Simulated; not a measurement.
**AlAs monolayer under uniaxial strain along a, the zigzag direction, with the width clamped**

Wanted: the shifts of the zone-centre modes of AlAs monolayer with strain.

Calculated with an electronic-structure code; DFT PBEsol, scalar-relativistic, plane waves, PAW; PAW set soft_1.

## 1. Set-up

The cell holds 2 atoms: 1 Al and 1 As. Cell: a = 4.070 Å, b = 4.070 Å, c = 24.700 Å, α = 90.0°, β = 90.0°, γ = 120.0°. Vacuum lies along c. The height across the vacuum is the one that the program set for its solve, not the one typed.

## 2. Relaxation

Harmonic phonons are second derivatives at a point where the forces vanish, and they are wanted at zero stress, so atoms and cell are relaxed first. The program lengthens the typed cell of 20.0 Å along the normal to 24.7 Å, as its cut-off of the electrostatics needs, and moves no atom.

input.yaml reads:

```yaml
crystal:
  lattice:
    - [4.07, 0.0, 0.0]
    - [-2.035, 3.52472, 0.0]
    - [0.0, 0.0, 20.0]
  atoms:
    - { symbol: Al, position: [0.333333, 0.666667, 0.51125] }
    - { symbol: As, position: [0.666667, 0.333333, 0.48875] }
  periodic: [true, true, false]
kpoints:
  mp_grid: { grid: [9, 9, 1] }
hamiltonian:
  xc: pbesol
  pseudopotentials: { kind: paw, paw: { folder: soft_1 }, xc_functional: pbe }
scf:
  occupations: { method: gaussian, width: 0.02 }
output:
  forces: true
  stress: true
  eigenvalues: true
  write_density: true
  write_potential: true
  elf: true
  volumetric_format: npy
relax:
  adjacent_minimum: "off"
  f_tol: 0.005
  max_steps: 80
  cell: { stress_2d_tol: 0.02 }
```

Run with:

```
$ dft run input.yaml --threads 4 --pin off --max-ram 16384MiB --backend cpu --events-out ev --progress --plain --runs-dir out
```

Numbers of over 12 decimals in the logs are rounded to 6 here.

The program printed:

```text
Warning: crystal.periodic: the lattice vector that does not repeat stood 0.000° off the slab's normal, 20.000 Å along it as the deck builds it. The run solves the slab on a vector along the normal, 24.700 Å long, with every atom where it was (on the deck's vector they left 19.55 Å outside them, and the widest stretch free of ions among them is 0.45 Å). A fractional position that the run reports is one of the run's ce [...]
Warning: the atoms were moved onto the symmetric positions of the space group found under crystal.symmetry.tolerance 1.0e-5 (fractional; no operation is sought that the atoms, as they stand in a round, miss by more than twice it, and no atom is moved by as much as it), and the run uses the moved positions. Before a round's move an operation carried an atom to 4.07e-6 Å from where it should land, the largest such dist [...]
crystal.periodic: the lattice vector that does not repeat stood 0.000° off the slab's normal, 20.000 Å along it as the deck builds it. The run solves the slab on a vector along the normal, 24.700 Å long, with every atom where it was (on the deck's vector they left 19.55 Å outside them, and the widest stretch free of ions among them is 0.45 Å). A fractional position that the run reports is one of the run's cell, which [...]
Engine: dft, aarch64-unknown-linux-gnu
Pseudopotentials: kind: paw
Pseudopotential: Al, paw, valence charge 3, recommended cutoff 420 eV (normal), soft_1/Al.paw
Pseudopotential: As, paw, valence charge 15, recommended cutoff 420 eV (normal), soft_1/As.paw
Functional definition: PBEsol
  exchange = pbesol_x
  correlation = pbesol_c
Crystal: 2 atoms, lattice volume = 354.337 Å³
Basis set: ecut = 420 eV, 6887 PW (Γ), exchange–correlation on 60×60×360 points (8 copies of the dense FFT grid, shifted against one another)
Bands: 13, of which v1, the nominal top of the filled ones, is band 9 counted from 1 (8 counted from 0)
Symmetry: 6 space group operations
Space group: P3m1 (ITA 156), of the structure as read, at distance tolerance 7.1e-5 Å
k-points: 12 of 81 (time reversal used)
Non-local potential: Al, projectors of the file, l = 0: 2, l = 1: 2, l = 2: 1
Non-local potential: As, projectors of the file, l = 0: 2, l = 1: 2, l = 2: 3, l = 3: 1
PAW form: soft (Blöchl's): semilocal exchange-correlation on the pseudo side does not see the compensation charge
PAW frozen core: Al, regenerated for the run's functional, and the local potential with it (the file was generated under x = pbe(κ = 0.804, μ = 0.219515), c = pbe(β = 0.066725))
PAW frozen core: As, regenerated for the run's functional, and the local potential with it (the file was generated under x = pbe(κ = 0.804, μ = 0.219515), c = pbe(β = 0.066725))
PAW one-centre angular grid: Al, 110 points (default); XC on 64 Gauss nodes
PAW one-centre angular grid: As, 590 points (default); XC on 64 Gauss nodes
Initial density: superposition of atomic densities (neutral atoms: chi_scale 0, normalization atom)
Initial wavefunctions: pseudopotential atomic-orbital guess
Functional: x = pbesol(κ = 0.804, μ = 0.123457), c = pbesol(β = 0.046)
SCF iter   1: F=—  HF=-5337.796648 eV  |F-HF|=—  |Δ(HF+E_count)|=         —  Δρ=1.55e-2  dr2=1.76e0  ethr=3.10e-3  ⟨swp⟩=10.8  Hψ=1405  notcnv=0
preconditioner: auto → none  [insulator: Δε(μ)=1.896 eV  Ē_g=9.265 eV  σ=0.020 eV  W_gap=1.00  n_scr=12 (ndim 8)  ℏωp=5.6 eV  f_vac=0.772  D(μ)=0.00/eV (n_scr^D=0)  ε∞_Penn≈1.4]
SCF iter   2: F=—  HF=-5337.457643 eV  |F-HF|=—  |Δ(HF+E_count)|=   3.39e-1  Δρ=7.57e-3  dr2=8.38e-1  ethr=3.10e-3  ⟨swp⟩=4.2  Hψ=435  notcnv=0
SCF iter   3: F=—  HF=-5337.343526 eV  |F-HF|=—  |Δ(HF+E_count)|=   1.14e-1  Δρ=4.66e-3  dr2=2.84e-1  ethr=3.10e-3  ⟨swp⟩=4.0  Hψ=557  notcnv=0
SCF iter   4: F=—  HF=-5337.294012 eV  |F-HF|=—  |Δ(HF+E_count)|=   4.95e-2  Δρ=2.31e-3  dr2=4.35e-2  ethr=1.58e-3  ⟨swp⟩=3.3  Hψ=286  notcnv=0
SCF iter   5: F=—  HF=-5337.285096 eV  |F-HF|=—  |Δ(HF+E_count)|=   8.92e-3  Δρ=5.80e-4  dr2=1.74e-3  ethr=2.42e-4  ⟨swp⟩=3.3  Hψ=299  notcnv=0
SCF iter   6: F=—  HF=-5337.284750 eV  |F-HF|=—  |Δ(HF+E_count)|=   3.46e-4  Δρ=1.10e-4  dr2=7.78e-5  ethr=9.68e-6  ⟨swp⟩=2.5  Hψ=262  notcnv=0
SCF iter   7: F=—  HF=-5337.284750 eV  |F-HF|=—  |Δ(HF+E_count)|=   1.12e-8  Δρ=2.81e-5  dr2=3.31e-6  ethr=4.32e-7  ⟨swp⟩=2.6  Hψ=227  notcnv=0
SCF iter   8: F=-5337.284750 eV  HF=-5337.284750 eV  |F-HF|=6.79e-9  |Δ(HF+E_count)|=   3.41e-7  Δρ=3.67e-6  dr2=5.13e-8  ethr=5.56e-10  ⟨swp⟩=15.3  Hψ=1656  notcnv=0
SCF 1 converged in 8 iterations: F = -5337.284750 eV  dr2 = 5.13e-8
  greatest PAW one-centre occupation: 0.999 electrons in one spin orbital (limit 2), on the As atom at site 1 (counted from 0), in its partial waves of l = 2
relax step   1: F+E_penalty+E_count = -5337.28474964 eV  Δ(F+E_penalty+E_count) = +0.000e0 eV  max|allowed force component| = 8.880e-2 eV/Å  Δτ_max = 0.0000 Å  P = -0.964 N/m  Ω = 354.337 Å³  fix = [c, alpha, beta]  reactions: c -0.000 N/m  (8 SCF iters, dr2 threshold 1.00e-7 eV, accepted)
Crystal: 2 atoms, lattice volume = 349.597 Å³
Basis set: ecut = 420 eV, 6827 PW (Γ), exchange–correlation on 60×60×360 points (8 copies of the dense FFT grid, shifted against one another)
Initial density: handed on by an earlier stage of this run
Initial wavefunctions: those handed on with the density
iter 1 solved again at ethr=5.89e-6 eV; its pass at ethr=3.10e-3 eV (dr2=1.06e-3 eV) is discarded
SCF iter   1: F=—  HF=-5337.293755 eV  |F-HF|=—  |Δ(HF+E_count)|=         —  Δρ=3.78e-4  dr2=1.09e-3  ethr=5.89e-6  ⟨swp⟩=2.8  Hψ=1304  notcnv=0
preconditioner: auto → none  [insulator: Δε(μ)=1.737 eV  Ē_g=8.705 eV  σ=0.020 eV  W_gap=1.00  n_scr=12 (ndim 8)  ℏωp=5.6 eV  f_vac=0.791  D(μ)=0.00/eV (n_scr^D=0)  ε∞_Penn≈1.4]
SCF iter   2: F=—  HF=-5337.293410 eV  |F-HF|=—  |Δ(HF+E_count)|=   3.46e-4  Δρ=1.52e-4  dr2=2.95e-4  ethr=5.89e-6  ⟨swp⟩=2.8  Hψ=270  notcnv=0
SCF iter   3: F=—  HF=-5337.293390 eV  |F-HF|=—  |Δ(HF+E_count)|=   1.93e-5  Δρ=1.09e-4  dr2=2.92e-4  ethr=1.64e-6  ⟨swp⟩=2.9  Hψ=284  notcnv=0
SCF iter   4: F=—  HF=-5337.293334 eV  |F-HF|=—  |Δ(HF+E_count)|=   5.60e-5  Δρ=2.91e-5  dr2=3.06e-6  ethr=1.62e-6  ⟨swp⟩=2.1  Hψ=191  notcnv=0
SCF iter   5: F=—  HF=-5337.293340 eV  |F-HF|=—  |Δ(HF+E_count)|=   5.38e-6  Δρ=8.32e-6  dr2=2.46e-7  ethr=1.70e-8  ⟨swp⟩=3.2  Hψ=251  notcnv=0
SCF iter   6: F=-5337.293340 eV  HF=-5337.293340 eV  |F-HF|=1.23e-9  |Δ(HF+E_count)|=   2.83e-8  Δρ=1.36e-6  dr2=6.24e-9  ethr=1.11e-9  ⟨swp⟩=15.6  Hψ=1423  notcnv=0
SCF 2 converged in 6 iterations: F = -5337.293340 eV  dr2 = 6.24e-9
relax step   2: F+E_penalty+E_count = -5337.29333974 eV  Δ(F+E_penalty+E_count) = -8.590e-3 eV  max|allowed force component| = 4.598e-2 eV/Å  Δτ_max = 0.0020 Å  P = -0.404 N/m  Ω = 349.597 Å³  energy of the carried Pulay correction = +7.052e-5 eV  fix = [c, alpha, beta]  reactions: c -0.000 N/m  (6 SCF iters, dr2 threshold 2.00e-7 eV, accepted)
Crystal: 2 atoms, lattice volume = 346.336 Å³
Basis set: ecut = 420 eV, 6815 PW (Γ), exchange–correlation on 60×60×360 points (8 copies of the dense FFT grid, shifted against one another)
iter 1 solved again at ethr=2.88e-6 eV; its pass at ethr=3.10e-3 eV (dr2=5.19e-4 eV) is discarded
SCF iter   1: F=—  HF=-5337.295361 eV  |F-HF|=—  |Δ(HF+E_count)|=         —  Δρ=2.79e-4  dr2=5.23e-4  ethr=2.88e-6  ⟨swp⟩=2.9  Hψ=1288  notcnv=0
preconditioner: auto → none  [insulator: Δε(μ)=1.820 eV  Ē_g=8.750 eV  σ=0.020 eV  W_gap=1.00  n_scr=12 (ndim 8)  ℏωp=5.6 eV  f_vac=0.792  D(μ)=0.00/eV (n_scr^D=0)  ε∞_Penn≈1.4]
SCF iter   2: F=—  HF=-5337.295182 eV  |F-HF|=—  |Δ(HF+E_count)|=   1.79e-4  Δρ=1.02e-4  dr2=8.00e-5  ethr=2.88e-6  ⟨swp⟩=2.8  Hψ=244  notcnv=0
SCF iter   3: F=—  HF=-5337.295185 eV  |F-HF|=—  |Δ(HF+E_count)|=   3.74e-6  Δρ=6.96e-5  dr2=1.13e-4  ethr=4.44e-7  ⟨swp⟩=3.5  Hψ=302  notcnv=0
SCF iter   4: F=—  HF=-5337.295164 eV  |F-HF|=—  |Δ(HF+E_count)|=   2.09e-5  Δρ=1.93e-5  dr2=5.33e-6  ethr=4.44e-7  ⟨swp⟩=2.0  Hψ=185  notcnv=0
SCF iter   5: F=-5337.295163 eV  HF=-5337.295163 eV  |F-HF|=4.92e-9  |Δ(HF+E_count)|=   1.11e-6  Δρ=5.69e-6  dr2=1.06e-7  ethr=1.11e-9  ⟨swp⟩=14.3  Hψ=1588  notcnv=0
SCF 3 converged in 5 iterations: F = -5337.295163 eV  dr2 = 1.06e-7
relax step   3: F+E_penalty+E_count = -5337.29516339 eV  Δ(F+E_penalty+E_count) = -1.824e-3 eV  max|allowed force component| = 7.090e-3 eV/Å  Δτ_max = 0.0039 Å  P = +0.030 N/m  Ω = 346.336 Å³  energy of the carried Pulay correction = +1.196e-4 eV  fix = [c, alpha, beta]  reactions: c +0.000 N/m  (5 SCF iters, dr2 threshold 2.00e-7 eV, accepted)
[...]
relax step   4: F+E_penalty+E_count = -5337.29518883 eV  Δ(F+E_penalty+E_count) = -2.545e-5 eV  max|allowed force component| = 5.959e-3 eV/Å  Δτ_max = 0.0014 Å  P = +0.005 N/m  Ω = 346.603 Å³  energy of the carried Pulay correction = +1.156e-4 eV  fix = [c, alpha, beta]  reactions: c +0.000 N/m  (6 SCF iters, dr2 threshold 3.14e-9 eV, accepted)
[...]
relax step   5: F+E_penalty+E_count = -5337.29520569 eV  Δ(F+E_penalty+E_count) = -1.685e-5 eV  max|allowed force component| = 3.135e-4 eV/Å  Δτ_max = 0.0029 Å  P = +0.001 N/m  Ω = 346.789 Å³  energy of the carried Pulay correction = +1.128e-4 eV  fix = [c, alpha, beta]  reactions: c +0.000 N/m  (6 SCF iters, dr2 threshold 2.22e-9 eV, accepted)
Basis set: ecut = 420 eV, 6827 PW (Γ), exchange–correlation on 54×54×360 points (8 copies of the dense FFT grid, shifted against one another)
Initial wavefunctions: pseudopotential atomic-orbital guess (no wavefunctions were taken with the density)
iter 1 solved again at ethr=8.50e-7 eV; its pass at ethr=3.10e-3 eV (dr2=1.53e-4 eV) is discarded
SCF iter   1: F=—  HF=-5337.295116 eV  |F-HF|=—  |Δ(HF+E_count)|=         —  Δρ=5.37e-6  dr2=2.40e-8  ethr=8.50e-7  ⟨swp⟩=5.1  Hψ=1970  notcnv=0
eigensolver tolerance schedule: the retry pair's looser diagonalisation over-reported the residual by 6371.67 of it (diagonalisation noise at an unbounded share of the residual, at the tolerance the schedule requests for it); recorded, not acted on — ethr = c·dr2/N_el stays at c = 1.0e-1
preconditioner: auto → none  [insulator: Δε(μ)=1.803 eV  Ē_g=8.739 eV  σ=0.020 eV  W_gap=1.00  n_scr=12 (ndim 8)  ℏωp=5.6 eV  f_vac=0.792  D(μ)=0.00/eV (n_scr^D=0)  ε∞_Penn≈1.4]
SCF iter   2: F=—  HF=-5337.295107 eV  |F-HF|=—  |Δ(HF+E_count)|=   8.93e-6  Δρ=2.48e-6  dr2=1.88e-8  ethr=1.33e-10  ⟨swp⟩=4.4  Hψ=418  notcnv=0
SCF iter   3: F=—  HF=-5337.295107 eV  |F-HF|=—  |Δ(HF+E_count)|=   1.41e-8  Δρ=1.53e-6  dr2=3.58e-8  ethr=1.05e-10  ⟨swp⟩=2.8  Hψ=243  notcnv=0
SCF iter   4: F=—  HF=-5337.295107 eV  |F-HF|=—  |Δ(HF+E_count)|=   4.49e-9  Δρ=5.06e-7  dr2=2.09e-10  ethr=1.05e-10  ⟨swp⟩=2.1  Hψ=184  notcnv=0
SCF iter   5: F=—  HF=-5337.295107 eV  |F-HF|=—  |Δ(HF+E_count)|=  4.73e-10  Δρ=1.57e-7  dr2=2.04e-11  ethr=1.16e-12  ⟨swp⟩=3.8  Hψ=313  notcnv=0
SCF iter   6: F=-5337.295107 eV  HF=-5337.295107 eV  |F-HF|=2.73e-12  |Δ(HF+E_count)|=  7.00e-11  Δρ=1.86e-8  dr2=4.76e-13  ethr=1.00e-12  ⟨swp⟩=9.0  Hψ=1039  notcnv=0
SCF 6 converged in 6 iterations: F = -5337.295107 eV  dr2 = 4.76e-13
relax step   6: F+E_penalty+E_count = -5337.29510713 eV  Δ(F+E_penalty+E_count) = +9.855e-5 eV  max|allowed force component| = 3.082e-4 eV/Å  Δτ_max = 0.0000 Å  P = +0.000 N/m  Ω = 346.789 Å³  fix = [c, alpha, beta]  reactions: c +0.000 N/m  stress off target by 2.05e-4 N/m on what of the cell is left free  SCF on the basis re-selected at this cell (its energy is not comparable with the rows above)  (6 SCF iters)
basis re-selected at this cell: Δ(F+E_penalty+E_count) = +9.855e-5 eV, ΔP = -0.001 N/m vs the last step (what re-selecting the basis moved, of the pressure what is left beyond the Pulay correction that the steps carried, after the strain that the cell walked since its last selection, with what the two solves' SCF thresholds leave and, on support functions, any second-order correction that the steps lacked; it is no measure of the basis error at this ecutwfc). The dense FFT grid was sized anew with the basis: this SCF ran on 27×27×180 points, the steps before it on 30×30×180, so part of this shift can come from that change (see relax.cell in the input reference). [rest of the remark cut]
WARN: The input density's exchange-correlation potential varies sharply where the density is thin. Do not read a vacuum level from v_tot or v_xc, or from such a field of the output density. On a cell that repeats whose density bears no net charge and no dipole along the vacuum's axis use v_es (v_loc + v_h of the components); under efield.dipole_correction with no amplitude use v_es + v_field, which holds any external [...]
SCF converged after 6 iterations
Free energy (F): -5337.295107 eV
Harris-Foulkes:  -5337.295107 eV  (|F-HF|=2.73e-12)
Internal energy: -5337.295107 eV  (E = F + TS)
E sigma→0 (E₀):  -5337.295107 eV
Fermi energy:    -4.359620 eV
--- Per-component energies (eV) ---
  E_band       = -470.654209
  E_kinetic    = 118.793065
  E_local      = -13922.046090  (includes V_loc(G=0)·N_el)
  E_nonlocal   = -381.603645
  E_hartree    = 6966.031593
  E_xc         = -105.831254
  E_vxc        = -100.979484  (∫ρ·V_xc dr)
  E_paw        = -2427.973307  (= ΣΔE_a)
  E_vpaw       = -116.881250  (= ΣTr[D̂ρ^β])
  E_aug_tail   = -0.000009  (compensation charges beyond the density's cutoff)
  E_ewald      = 4414.348970
  E_core_change = 0.985569  (= ΣΔE_core)
  E_smearing   = -0.000000  (= −TS)
  E_closure    = -0.000000  (closes the sum)
  Σ components = -5337.295107   (vs F -5337.295107, Δ=0.00e0)
--- Forces (eV/Å), atoms counted from 1 ---
  atom   1  Al     0.00000000    -0.00000000    -0.00030806
  atom   2  As     0.00000000     0.00000000     0.00030833
  max |Σ_I F_I| component: 2.75e-7 eV/Å
--- 2D stress c σ (N/m, compression-positive) ---
        0.000205      -0.000000       0.000000
        0.000000       0.000205       0.000000
        0.000000       0.000000       0.000000
  P = ½ c Tr σ = 0.0002 N/m
--- Band table (eV; the first three rows and the last of 12) ---
  k-point 0: bands = [... 5 lower, -16.2088, -7.3348, -5.8214, -5.8214, -3.4582, -1.4277, -0.5077, -0.5077]
  k-point 1: bands = [... 5 lower, -16.1087, -7.3131, -6.6428, -5.9954, -2.7894, -1.2739 (-1.2741°), -0.5893, -0.0731]
  k-point 2: bands = [... 5 lower, -15.8278, -8.3149, -6.7420, -6.3660, -2.4651, -1.4475 (-1.4475°), 0.0560, 0.3072]
  k-point 11: bands = [... 5 lower, -14.8927, -10.2137, -8.5507, -5.2612, -3.0730, -0.2593, 1.0946, 1.6809]
  ° read free of the cell's end (the report's vacuum.weakly_bound_levels)
--- Relaxed structure (5 steps of the walk, 5 accepted, 1 SCFs on fresh bases) ---
  F+E_penalty+E_count = -5337.29510713 eV   max|allowed force component| = 3.082e-4 eV/Å   (the final SCF, on the basis selected at the relaxed cell)
  cell:  # Å, volume = 346.7891 Å³
    - [4.026419, -1.612766150529447e-18, 0]
    - [-2.013209, 3.486981, 0]
    - [0, 0, 24.7]
  atoms:
    - { symbol: Al, position: [0.333333, 0.666667, 0.413552] }
    - { symbol: As, position: [0.666667, 0.333333, 0.396164] }
```

Run time: 13 s. Hardware: 4 threads of Arm Neoverse V1, shared host; peak memory 0.59 GiB; 48 s of CPU time.

Step by step:

```
step  energy less that of the first step (eV)  largest force component (eV/Å)  volume (Å³)
   1                                   0.0000                          0.0888       354.34
   2                                  -0.0086                          0.0460       349.60
   3                                  -0.0104                          0.0071       346.34
   4                                  -0.0104                          0.0060       346.60
   5                                  -0.0105                          0.0003       346.79
  6*                                  -0.0104                          0.0003       346.79
```

Relaxation steps marked * repeat the geometry before them on a plane-wave basis chosen anew for their cell, so energy and pressure can jump there.

Forces are held to the 6 operations that the run works with; a distortion that breaks them can't arise in this run.

```
cell as run  before  after  change
      a (Å)   4.070  4.026  -1.1 %
      b (Å)   4.070  4.026  -1.1 %
```

The atoms that moved most (Å, along periodic axes as changes of fractional coordinates times the final cell, across vacuum about the mean position):

```
atom     dx     dy      dz  length
 Al1  0.000  0.000  -0.010   0.010
 As2  0.000  0.000   0.010   0.010
```

Final coordinates:

```xyz
2
Lattice="4.0264 0.0000 0.0000 -2.0132 3.4870 0.0000 0.0000 0.0000 24.7000" Properties=species:S:1:pos:R:3
Al    0.0000    2.3247   10.2147
As    2.0132    1.1623    9.7853
```

This step gave:

```yaml
gap_on_the_k_mesh: 1.803 eV
area_per_atom: 7.02 Å²
```

Valence density in the ac plane at fractional y = 0.333, with atoms of As within 0.2 Å of it. It is the smooth field of the valence electrons, not physical close to the nuclei.

Ten steps, logarithmic in the rise over the least value, from '0' (0 e/Å³) to '9' (23 e/Å³), each cell a mean:
```
00000000000000
00000000000000
00000000000000
00000000000000
00000000000000
00000000000000
00000000000000
00000000000000
00000000000000
00000000000000
00000000000000
00000000000000
00000000000000
10001112343211
11001124899622
00000011222110
00000000000000
00000000000000
00000000000000
00000000000000
00000000000000
00000000000000
00000000000000
00000000000000
```
Columns run along a (4.0 Å), rows up along c (24.7 Å). Atoms in or near the plane, at fractional coordinates: As at (0.67, 0.40).

Electrostatic potential energy in the ac plane at fractional y = 0.333, with atoms of As within 0.2 Å of it. With pseudopotentials it is smooth inside the atoms' cores, unlike the true potential.

Ten even steps from '_' (-8.7 eV) to '@' (0.4 eV), each cell a mean:
```
@@@@@@@@@@@@@@@@@@@@@@@@@@@@
@@@@@@@@@@@@@@@@@@@@@@@@@@@@
@@@@@@@@@@@@@@@@@@@@@@@@@@@@
@@@@@@@@@@@@@@@@@@@@@@@@@@@@
@@@@@@@@@@@@@@@@@@@@@@@@@@@@
@@@@@@@@@@@@@@@@@@@@@@@@@@@@
@@@@@@@@@@@@@@@@@@@@@@@@@@@@
@@@@@@@@@@@@@@@@@@@@@@@@@@@@
@@@@@@@@@@@@@@@@@@@@@@@@@@@@
@@@@@@@@@@@@@@@@@@@@@@@@@@@@
@@@@@@@@@@@@@@@@@@@@@@@@@@@@
@@%%%%%%@@@@@@@@@@@@@@@@@@@@
%%%%####%%%%@@@@@@@@@@@@@@%%
++==----==++--::::::::::--++
====----==::____**%%##..__..
%%%%%%%%%%%%**++------==**##
@@@@@@@@@@@@@@@@@@@@@@@@@@@@
@@@@@@@@@@@@@@@@@@@@@@@@@@@@
@@@@@@@@@@@@@@@@@@@@@@@@@@@@
@@@@@@@@@@@@@@@@@@@@@@@@@@@@
@@@@@@@@@@@@@@@@@@@@@@@@@@@@
@@@@@@@@@@@@@@@@@@@@@@@@@@@@
@@@@@@@@@@@@@@@@@@@@@@@@@@@@
@@@@@@@@@@@@@@@@@@@@@@@@@@@@
```
Columns run along a (4.0 Å; values clipped at the 3rd and 97th percentile), rows up along c (24.7 Å). Atoms in or near the plane, at fractional coordinates: As at (0.67, 0.40).

ELF in the ac plane at fractional y = 0.333, with atoms of As within 0.2 Å of it. It is the smooth field of the valence electrons, not physical close to the nuclei.

Ten even steps from '0' (0.00) to '9' (0.76), each cell a mean:
```
00000000000000
00000000000000
00000000000000
00000000000000
00000000000000
00000000000000
00000000000000
00000000000000
00000000000000
00000000000000
00000000000000
00000011111110
32223456666654
86458998777899
86348997322589
52114799999998
00000135666542
00000000000000
00000000000000
00000000000000
00000000000000
00000000000000
00000000000000
00000000000000
```
Columns run along a (4.0 Å), rows up along c (24.7 Å). Atoms in or near the plane, at fractional coordinates: As at (0.67, 0.40).

(Part 1 of 3 ends here.)

[Logs are printed without paths, hosts, clocks, repeated set-up lines and the standing remarks that a program may print on its own settings, such as how far it seeks lower states.]

[Hosts, paths, dates, database ids (printed as entryN), source tags and the programs' standing remarks are cut or masked in the printed files.]
